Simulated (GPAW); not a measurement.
# N/Co(0001): work function by functional and basis

Wanted: work functions and dipole of N/Co(0001), with the cost of each level.

Method: GPAW, PAW setups; slab in vacuum, relaxation, in the first sound run; inputs show where later runs differ, in GPAW 26.7.0.

**1. The structure**

The cell holds 5 atoms: 4 Co and 1 N. Cell: a = 2.510 Å, b = 2.510 Å, c = 25.441 Å, α = 90.0°, β = 90.0°, γ = 60.0°. Vacuum lies along c.

**2. Relaxation**

The atoms are relaxed first, since the surface dipole, and with it the work function, follows the positions of the outer layers. The lowest 2 atoms are held at bulk positions and keep their forces.

run.py reads:

```python
import json
import numpy as np
from ase import Atoms
from ase.constraints import FixAtoms
from ase.optimize import BFGS
from gpaw import GPAW, PW

slab = Atoms(
    ['Co', 'Co', 'Co', 'Co', 'N'],
    positions=[
        [2.51000, 1.44915, 9.00000],
        [0.00000, 0.00000, 11.03561],
        [2.51000, 1.44915, 13.07122],
        [0.00000, 0.00000, 15.10683],
        [1.25500, 0.72457, 16.44132]],
    cell=[[2.51, 0.0, 0.0], [1.255, 2.17372, 0.0], [0.0, 0.0, 25.44132]],
    pbc=[True, True, False],
    magmoms=[1.7, 1.7, 1.7, 1.7, 0.0])

slab.calc = GPAW(mode=PW(500), xc='PBE', kpts={'size': (14, 14, 1), 'gamma': True},
                 occupations={'name': 'fermi-dirac', 'width': 0.1}, nbands='160%',
                 convergence={'density': 1e-05}, maxiter=200,
                 poissonsolver={'dipolelayer': 'xy'},
                 symmetry={'tolerance': 1e-3, 'extra_ids': [1, 1, 0, 0, 0]}, txt='slab.txt')
result = {}
slab.set_constraint(FixAtoms([0, 1]))
path = []
opt = BFGS(slab, maxstep=0.2)
opt.attach(lambda: path.append((slab.get_potential_energy(), slab.positions.tolist(), slab.get_forces().tolist())))
result['relaxed'] = bool(opt.run(fmax=0.03, steps=40))
result['path'] = path
energy = slab.get_potential_energy()
fermi = slab.calc.get_fermi_level()
v = slab.calc.get_electrostatic_potential().mean((0, 1)) - fermi
n = slab.calc.get_pseudo_density().mean((0, 1))
L = slab.cell[2, 2]
z = np.arange(len(v)) * L / len(v)
low, high = slab.positions[:, 2].min(), slab.positions[:, 2].max()
below, above = np.interp([low - 6.8, high + 6.8], z, v)
slopes = [np.interp(x, z, np.gradient(v, z)) for x in (low - 6.8, high + 6.8)]
eps = np.array([[slab.calc.get_eigenvalues(k, s) for k in range(len(slab.calc.get_ibz_k_points()))]
                for s in range(slab.calc.get_number_of_spins())]) - fermi
top, bottom = eps[eps < 0].max(), eps[eps > 0].min()
dipole = slab.get_dipole_moment()[2]
print(f'energy {energy:.4f} eV, Fermi level {fermi:.4f} eV, dipole {dipole:.5f} e A')
print(f'potential 6.8 A off the faces, from the Fermi level: lower {below:.4f} eV, upper {above:.4f} eV')
print(f'slope of the potential there: lower {slopes[0]:.5f}, upper {slopes[1]:.5f} eV/A')
print(f'nearest levels on the mesh: {top:.4f} and {bottom:.4f} eV')
print('magnetic moment', round(slab.get_magnetic_moment(), 3))
result.update(energy=energy, fermi=fermi, dipole=dipole, below=below, above=above, slopes=slopes, edges=[top, bottom],
              z=z.tolist(), v=v.tolist(), n=n.tolist(), positions=slab.positions.tolist(),
              forces=slab.get_forces(apply_constraint=False).tolist(), moments=slab.get_magnetic_moments().tolist())
json.dump(result, open('result.json', 'w'))
```

On the command line:

```sh
$ OMP_NUM_THREADS=1 OPENBLAS_NUM_THREADS=1 python run.py
```

Log:

```text
Step          Energy          fmax
BFGS:    0      -37.831474        3.313899
BFGS:    1      -38.068328        2.137015
BFGS:    2      -38.256872        0.294760
BFGS:    3      -38.260199        0.068414
BFGS:    4      -38.260324        0.052938
BFGS:    5      -38.260836        0.070678
BFGS:    6      -38.261171        0.077655
BFGS:    7      -38.261380        0.116427
BFGS:    8      -38.261791        0.128674
BFGS:    9      -38.263333        0.159113
BFGS:   10      -38.264147        0.097812
BFGS:   11      -38.264827        0.025018
energy -38.1721 eV, Fermi level -0.0391 eV, dipole -0.05948 e A
potential 6.8 A off the faces, from the Fermi level: lower 4.9694 eV, upper 6.9432 eV
slope of the potential there: lower -0.00015, upper 0.00079 eV/A
nearest levels on the mesh: -0.0085 and 0.0131 eV
magnetic moment 5.426
```

It took 1.7 h on 1 thread of Arm Neoverse N1, shared host; peak memory 0.32 GiB.

Relaxation path:

| step | energy less that of the first step (eV) | largest force (eV/Å) |
| --- | --- | --- |
| 1 | 0.0000 | 3.3139 |
| 2 | -0.2350 | 2.1370 |
| 3 | -0.4129 | 0.2948 |
| 4 | -0.4156 | 0.0684 |
| 5 | -0.4157 | 0.0529 |
| 6 | -0.4161 | 0.0707 |
| 7 | -0.4164 | 0.0777 |
| 8 | -0.4166 | 0.1164 |
| 9 | -0.4170 | 0.1287 |
| 10 | -0.4189 | 0.1591 |
| 11 | -0.4198 | 0.0978 |
| 12 | -0.4205 | 0.0250 |

The atoms that moved most (Å):

| atom | dx | dy | dz | length |
| --- | --- | --- | --- | --- |
| N5 | 0.000 | 0.000 | -0.199 | 0.199 |
| Co4 | 0.000 | 0.000 | 0.088 | 0.088 |
| Co3 | 0.000 | 0.000 | -0.046 | 0.046 |

The relaxed structure:

```cif
data_structure
_symmetry_space_group_name_H-M 'P 1'
_symmetry_Int_Tables_number 1
_cell_length_a 2.5100
_cell_length_b 2.5100
_cell_length_c 25.4413
_cell_angle_alpha 90.000
_cell_angle_beta 90.000
_cell_angle_gamma 60.000
_cell_volume 138.81
loop_
_atom_site_label
_atom_site_type_symbol
_atom_site_fract_x
_atom_site_fract_y
_atom_site_fract_z
_atom_site_occupancy
Co1 Co 0.66667 0.66667 0.35376 1
Co2 Co 0.00000 0.00000 0.43377 1
Co3 Co 0.66667 0.66667 0.51197 1
Co4 Co 0.00000 0.00000 0.59724 1
N5 N 0.33333 0.33333 0.63842 1
```

This step gave:

- dipole along the normal: -0.05948 e·Å
- levels nearest the Fermi level on the mesh: -0.008533, 0.01306 eV from the Fermi level
- upper work function: 6.943 eV
- lower work function: 4.969 eV
- site moments: 1.782, 1.729, 1.691, 0.4035, 0.006605 μB
- sum of the site moments: 5.612 μB

The electrostatic potential energy of an electron (without an applied field's), less the Fermi level, planar mean oscillates, so the rows of the table below give means over windows of 2.07 Å about each position, cut where the curve ends. Its maxima inside the range that stand out by 2 % of the span (Å: eV): 10.0: -0.716, 12.1: -1.14, 14.1: 0.0167, 15.8: -11.3, 24.7: 6.94. Its minima: 9.0: -23.5, 11.0: -23.9, 13.0: -23.8, 15.2: -24.6, 16.2: -18.3.

Electrostatic potential energy of an electron (without an applied field's), less the Fermi level, planar mean against z; means over each step:

z (Å), electrostatic potential energy of an electron (without an applied field's), less the Fermi level, planar mean (eV) and a bar from the least value:
```
     1.03        5.1 ###########################
     3.10        5.0 ###########################
     5.17        5.0 ###########################
     7.24        3.5 #########################
     9.31      -10.2 #######
    11.38      -10.5 #######
    13.45       -9.9 #######
    15.52      -15.4 
    17.59        5.2 ############################
    19.66        6.9 ##############################
    21.73        6.9 ##############################
    23.80        6.9 ##############################
```

Table of pseudo valence density, planar mean by z:

| z (Å) | pseudo valence density, planar mean (e/Å³) |
| --- | --- |
| 5.0 | 7.3e-5 |
| 5.5 | 2.5e-4 |
| 6.0 | 8.8e-4 |
| 6.5 | 0.00314 |
| 7.0 | 0.0110 |
| 7.5 | 0.0386 |
| 8.0 | 0.142 |
| 8.5 | 0.595 |
| 9.0 | 1.73 |
| 9.5 | 0.641 |
| 10.0 | 0.302 |
| 10.5 | 0.578 |
| 11.0 | 1.70 |
| 11.5 | 0.676 |
| 12.0 | 0.328 |
| 12.5 | 0.611 |
| 13.0 | 1.79 |
| 13.5 | 0.673 |
| 14.0 | 0.271 |
| 14.5 | 0.391 |
| 15.0 | 1.41 |
| 15.5 | 1.26 |
| 16.0 | 0.986 |
| 16.5 | 0.772 |
| 17.0 | 0.197 |
| 17.5 | 0.0308 |
| 18.0 | 0.00488 |
| 18.5 | 7.7e-4 |
| 19.0 | 1.4e-4 |

Site moment by atom:

| atom | site moment (μB) |
| --- | --- |
| Co1 | 1.78 |
| Co2 | 1.73 |
| Co3 | 1.69 |
| Co4 | 0.40 |
| N5 | 0.01 |

The relaxation lowered the energy of the cell by 0.421 eV (energies extrapolated to zero smearing; the optimiser's log prints free energies). The largest force left on a free atom is 0.025 eV/Å.

**3. Plane waves, PBE**

The work function is the vacuum plateau of the electrostatic potential less the Fermi level; a dipole layer lets the two faces have plateaus of their own.

This step: GPAW, PAW setups; slab in vacuum (GPAW 26.7.0).

run.py: that of step 2 with these lines changed.

```diff
@@ -3,4 +3,2 @@
 from ase import Atoms
-from ase.constraints import FixAtoms
-from ase.optimize import BFGS
 from gpaw import GPAW, PW
@@ -12,5 +10,5 @@
         [0.00000, 0.00000, 11.03561],
-        [2.51000, 1.44915, 13.07122],
-        [0.00000, 0.00000, 15.10683],
-        [1.25500, 0.72457, 16.44132]],
+        [2.51000, 1.44915, 13.02508],
+        [-0.00000, 0.00000, 15.19450],
+        [1.25500, 0.72457, 16.24234]],
     cell=[[2.51, 0.0, 0.0], [1.255, 2.17372, 0.0], [0.0, 0.0, 25.44132]],
@@ -23,10 +21,4 @@
                  poissonsolver={'dipolelayer': 'xy'},
-                 symmetry={'tolerance': 1e-3, 'extra_ids': [1, 1, 0, 0, 0]}, txt='slab.txt')
+                 symmetry={'tolerance': 1e-3}, txt='slab.txt')
 result = {}
-slab.set_constraint(FixAtoms([0, 1]))
-path = []
-opt = BFGS(slab, maxstep=0.2)
-opt.attach(lambda: path.append((slab.get_potential_energy(), slab.positions.tolist(), slab.get_forces().tolist())))
-result['relaxed'] = bool(opt.run(fmax=0.03, steps=40))
-result['path'] = path
 energy = slab.get_potential_energy()
```

Log:

```text
energy -38.1721 eV, Fermi level -0.0391 eV, dipole -0.05949 e A
potential 6.8 A off the faces, from the Fermi level: lower 4.9693 eV, upper 6.9434 eV
slope of the potential there: lower -0.00015, upper 0.00079 eV/A
nearest levels on the mesh: -0.0086 and 0.0130 eV
magnetic moment 5.426
```

Wall time 11 min (1 thread); peak memory 0.32 GiB.

This step gave:

| Property | Result |
| --- | --- |
| dipole along the normal | -0.05949 e·Å |
| levels nearest the Fermi level on the mesh | -0.008564, 0.01302 eV from the Fermi level |

The electrostatic potential energy of an electron (without an applied field's), less the Fermi level, planar mean oscillates, so the rows of the table below give means over windows of 2.07 Å about each position, cut where the curve ends. Its maxima inside the range that stand out by 2 % of the span (Å: eV): 10.0: -0.716, 12.1: -1.14, 14.1: 0.0168, 15.8: -11.3, 24.7: 6.94. Its minima: 9.0: -23.5, 11.0: -23.9, 13.0: -23.8, 15.2: -24.6, 16.2: -18.3.

The electrostatic potential energy of an electron (without an applied field's), less the Fermi level, planar mean by z; means over each step:

z (Å), electrostatic potential energy of an electron (without an applied field's), less the Fermi level, planar mean (eV) and a bar from the least value:
```
     1.03        5.1 ###########################
     3.10        5.0 ###########################
     5.17        5.0 ###########################
     7.24        3.5 #########################
     9.31      -10.2 #######
    11.38      -10.5 #######
    13.45       -9.9 #######
    15.52      -15.4 
    17.59        5.2 ############################
    19.66        6.9 ##############################
    21.73        6.9 ##############################
    23.80        6.9 ##############################
```

The pseudo valence density, planar mean oscillates, so the rows of the table below give means over windows of 2.07 Å about each position, cut where the curve ends. Its maxima inside the range that stand out by 2 % of the span (Å: e/Å³): 9.0: 1.78, 11.1: 1.73, 13.0: 1.80, 15.3: 1.80, 16.0: 0.989. Its minima: 10.0: 0.300, 12.1: 0.319, 14.1: 0.256, 15.8: 0.952.

Table of pseudo valence density, planar mean by z; means over each step:

| z (Å) | pseudo valence density, planar mean (e/Å³) |
| --- | --- |
| 3.10 | 2.2e-6 |
| 5.17 | 2.9e-4 |
| 7.24 | 0.0557 |
| 9.31 | 0.797 |
| 11.38 | 0.814 |
| 13.45 | 0.781 |
| 15.52 | 1.06 |
| 17.59 | 0.118 |
| 19.66 | 7.4e-5 |

Force by atom:

| atom | x (eV/Å) | y (eV/Å) | z (eV/Å) | size |
| --- | --- | --- | --- | --- |
| Co1 | 0.000 | 0.000 | 0.311 | 0.311 |
| Co2 | 0.000 | 0.000 | -0.359 | 0.359 |
| Co3 | 0.000 | 0.000 | 0.001 | 0.001 |
| Co4 | 0.000 | 0.000 | 0.026 | 0.026 |
| N5 | 0.000 | 0.000 | -0.019 | 0.019 |

The potential is flat to 7.9e-4 eV/Å where it is read, so the vacuum is wide enough.

**4. Self-consistent run: xc = "LDA"**

The same geometry under LDA, to see how far the functional moves the levels against the vacuum.

run.py: that of step 3 with these lines changed.

```diff
@@ -17,3 +17,3 @@
 
-slab.calc = GPAW(mode=PW(500), xc='PBE', kpts={'size': (14, 14, 1), 'gamma': True},
+slab.calc = GPAW(mode=PW(500), xc='LDA', kpts={'size': (14, 14, 1), 'gamma': True},
                  occupations={'name': 'fermi-dirac', 'width': 0.1}, nbands='160%',
```

Log:

```text
energy -43.3392 eV, Fermi level -0.4170 eV, dipole -0.05831 e A
potential 6.8 A off the faces, from the Fermi level: lower 5.3344 eV, upper 7.2695 eV
slope of the potential there: lower -0.00015, upper 0.00080 eV/A
nearest levels on the mesh: -0.0020 and 0.0097 eV
magnetic moment 5.235
```

The job ended after 10 min (1 thread; peak memory 0.31 GiB).

Numbers from this step:

```yaml
dipole_along_the_normal: -0.05831 e·Å
levels_nearest_the_fermi_level_on_the_mesh: -0.002029, 0.009658 eV from the Fermi level
upper_work_function: 7.270 eV
lower_work_function: 5.334 eV
site_moments: 1.712, 1.660, 1.585, 0.3532, 0.006924 μB
sum_of_the_site_moments: 5.317 μB
```

The electrostatic potential energy of an electron (without an applied field's), less the Fermi level, planar mean oscillates, so the rows of the table below give means over windows of 2.07 Å about each position, cut where the curve ends. Its maxima inside the range that stand out by 2 % of the span (Å: eV): 10.0: -0.225, 12.1: -0.626, 14.1: 0.476, 15.8: -11.0, 24.7: 7.27. Its minima: 9.0: -23.1, 11.0: -23.4, 13.0: -23.3, 15.2: -24.2, 16.2: -18.0.

The electrostatic potential energy of an electron (without an applied field's), less the Fermi level, planar mean by z; means over each step:

z (Å), electrostatic potential energy of an electron (without an applied field's), less the Fermi level, planar mean (eV) and a bar from the least value:
```
     1.03        5.4 ############################
     3.10        5.3 ###########################
     5.17        5.3 ###########################
     7.24        3.9 #########################
     9.31       -9.7 #######
    11.38      -10.0 #######
    13.45       -9.4 ########
    15.52      -15.0 
    17.59        5.5 ############################
    19.66        7.3 ##############################
    21.73        7.3 ##############################
    23.80        7.3 ##############################
```

The pseudo valence density, planar mean oscillates, so the rows of the table below give means over windows of 2.07 Å about each position, cut where the curve ends. Its maxima inside the range that stand out by 2 % of the span (Å: e/Å³): 9.0: 1.78, 11.1: 1.72, 13.0: 1.80, 15.3: 1.80. Its minima: 10.0: 0.299, 12.1: 0.318, 14.1: 0.254.

Table of pseudo valence density, planar mean by z; means over each step:

z (Å), pseudo valence density, planar mean (e/Å³) and a bar:
```
     3.10       0.00 
     5.17       0.00 
     7.24       0.06 ##
     9.31       0.80 ######################
    11.38       0.81 #######################
    13.45       0.78 ######################
    15.52       1.06 ##############################
    17.59       0.12 ###
    19.66       0.00
```

Site moment by atom:

| atom | site moment (μB) |
| --- | --- |
| Co1 | 1.71 |
| Co2 | 1.66 |
| Co3 | 1.58 |
| Co4 | 0.35 |
| N5 | 0.01 |

Force by atom:

| atom | x (eV/Å) | y (eV/Å) | z (eV/Å) | size |
| --- | --- | --- | --- | --- |
| Co1 | 0.00 | 0.00 | 0.92 | 0.92 |
| Co2 | 0.00 | 0.00 | -0.31 | 0.31 |
| Co3 | 0.00 | 0.00 | -0.19 | 0.19 |
| Co4 | 0.00 | 0.00 | 0.69 | 0.69 |
| N5 | 0.00 | 0.00 | -1.15 | 1.15 |

The upper face's work function is 7.270 eV, against 6.943 eV in the first plane-wave PBE run at this geometry.

**5. Self-consistent run: xc = "revPBE"**

The same geometry under revPBE, to see how far the functional moves the levels against the vacuum.

run.py: that of step 4 with these lines changed.

```diff
@@ -17,3 +17,3 @@
 
-slab.calc = GPAW(mode=PW(500), xc='LDA', kpts={'size': (14, 14, 1), 'gamma': True},
+slab.calc = GPAW(mode=PW(500), xc='revPBE', kpts={'size': (14, 14, 1), 'gamma': True},
                  occupations={'name': 'fermi-dirac', 'width': 0.1}, nbands='160%',
```

Log:

```text
energy -36.2755 eV, Fermi level 0.0844 eV, dipole -0.05994 e A
potential 6.8 A off the faces, from the Fermi level: lower 4.8242 eV, upper 6.8132 eV
slope of the potential there: lower -0.00015, upper 0.00079 eV/A
nearest levels on the mesh: -0.0046 and 0.0167 eV
magnetic moment 5.458
```

The job ended after 9.9 min (1 thread; peak memory 0.32 GiB).

This step gave:

```yaml
dipole_along_the_normal: -0.05994 e·Å
levels_nearest_the_fermi_level_on_the_mesh: -0.004623, 0.01671 eV from the Fermi level
upper_work_function: 6.813 eV
lower_work_function: 4.824 eV
site_moments: 1.798, 1.743, 1.713, 0.4098, 0.005354 μB
sum_of_the_site_moments: 5.669 μB
```

The upper face's work function is 6.813 eV, against 6.943 eV in the first plane-wave PBE run at this geometry.

**6. OptPBE vdW: xc = "optPBE-vdW"**

The same geometry under optPBE-vdW, to see how far the functional moves the levels against the vacuum (the van der Waals functionals take revPBE setups).

run.py: that of step 5 with these lines changed.

```diff
@@ -17,3 +17,3 @@
 
-slab.calc = GPAW(mode=PW(500), xc='revPBE', kpts={'size': (14, 14, 1), 'gamma': True},
+slab.calc = GPAW(mode=PW(500), xc='optPBE-vdW', kpts={'size': (14, 14, 1), 'gamma': True},
                  occupations={'name': 'fermi-dirac', 'width': 0.1}, nbands='160%',
```

Log:

```text
energy -78.1567 eV, Fermi level -0.2135 eV, dipole -0.06266 e A
potential 6.8 A off the faces, from the Fermi level: lower 5.1488 eV, upper 7.2284 eV
slope of the potential there: lower -0.00016, upper 0.00081 eV/A
nearest levels on the mesh: -0.0066 and 0.0113 eV
magnetic moment 5.307
```

It took 11 min on 1 thread; peak memory 0.46 GiB.

This step gave:

```yaml
dipole_along_the_normal: -0.06266 e·Å
levels_nearest_the_fermi_level_on_the_mesh: -0.006594, 0.01133 eV from the Fermi level
upper_work_function: 7.228 eV
lower_work_function: 5.149 eV
site_moments: 1.743, 1.696, 1.641, 0.3830, 0.007620 μB
sum_of_the_site_moments: 5.470 μB
```

The electrostatic potential energy of an electron (without an applied field's), less the Fermi level, planar mean oscillates, so the rows of the table below give means over windows of 2.07 Å about each position, cut where the curve ends. Its maxima inside the range that stand out by 2 % of the span (Å: eV): 10.0: -0.759, 12.1: -1.17, 14.1: -0.0203, 15.8: -11.2, 24.7: 7.23. Its minima: 9.0: -23.3, 11.0: -23.7, 13.0: -23.6, 15.2: -24.5, 16.2: -18.2.

Table of electrostatic potential energy of an electron (without an applied field's), less the Fermi level, planar mean by z; means over each step:

| z (Å) | electrostatic potential energy of an electron (without an applied field's), less the Fermi level, planar mean (eV) |
| --- | --- |
| 1.03 | 5.24 |
| 3.10 | 5.15 |
| 5.17 | 5.14 |
| 7.24 | 3.59 |
| 9.31 | -10.1 |
| 11.38 | -10.4 |
| 13.45 | -9.83 |
| 15.52 | -15.3 |
| 17.59 | 5.48 |
| 19.66 | 7.22 |
| 21.73 | 7.23 |
| 23.80 | 7.23 |

The upper face's work function is 7.228 eV, against 6.943 eV in the first plane-wave PBE run at this geometry.

**7. Self-consistent run: xc = "vdW-DF2"**

The same geometry under vdW-DF2, to see how far the functional moves the levels against the vacuum (the van der Waals functionals take revPBE setups).

run.py: that of step 6 with these lines changed.

```diff
@@ -17,3 +17,3 @@
 
-slab.calc = GPAW(mode=PW(500), xc='optPBE-vdW', kpts={'size': (14, 14, 1), 'gamma': True},
+slab.calc = GPAW(mode=PW(500), xc='vdW-DF2', kpts={'size': (14, 14, 1), 'gamma': True},
                  occupations={'name': 'fermi-dirac', 'width': 0.1}, nbands='160%',
```

Log:

```text
energy -251.5590 eV, Fermi level -0.3268 eV, dipole -0.06477 e A
potential 6.8 A off the faces, from the Fermi level: lower 5.3218 eV, upper 7.4713 eV
slope of the potential there: lower -0.00028, upper 0.00080 eV/A
nearest levels on the mesh: -0.0067 and 0.0010 eV
magnetic moment 5.156
```

Wall time 19 min (1 thread); peak memory 0.47 GiB.

This step gave:

```yaml
dipole_along_the_normal: -0.06477 e·Å
levels_nearest_the_fermi_level_on_the_mesh: -0.006655, 0.001027 eV from the Fermi level
upper_work_function: 7.471 eV
lower_work_function: 5.322 eV
site_moments: 1.692, 1.653, 1.553, 0.3815, 0.01398 μB
sum_of_the_site_moments: 5.293 μB
```

The upper face's work function is 7.471 eV, against 6.943 eV in the first plane-wave PBE run at this geometry.

(Part 1 of 2 ends here.)

[Logs are printed without paths, hosts, clocks, repeated set-up lines and the standing remarks that a program may print on its own settings, such as how far it seeks lower states.]

[Hosts, paths, dates, database ids (printed as entryN), source tags and the programs' standing remarks are cut or masked in the printed files.]
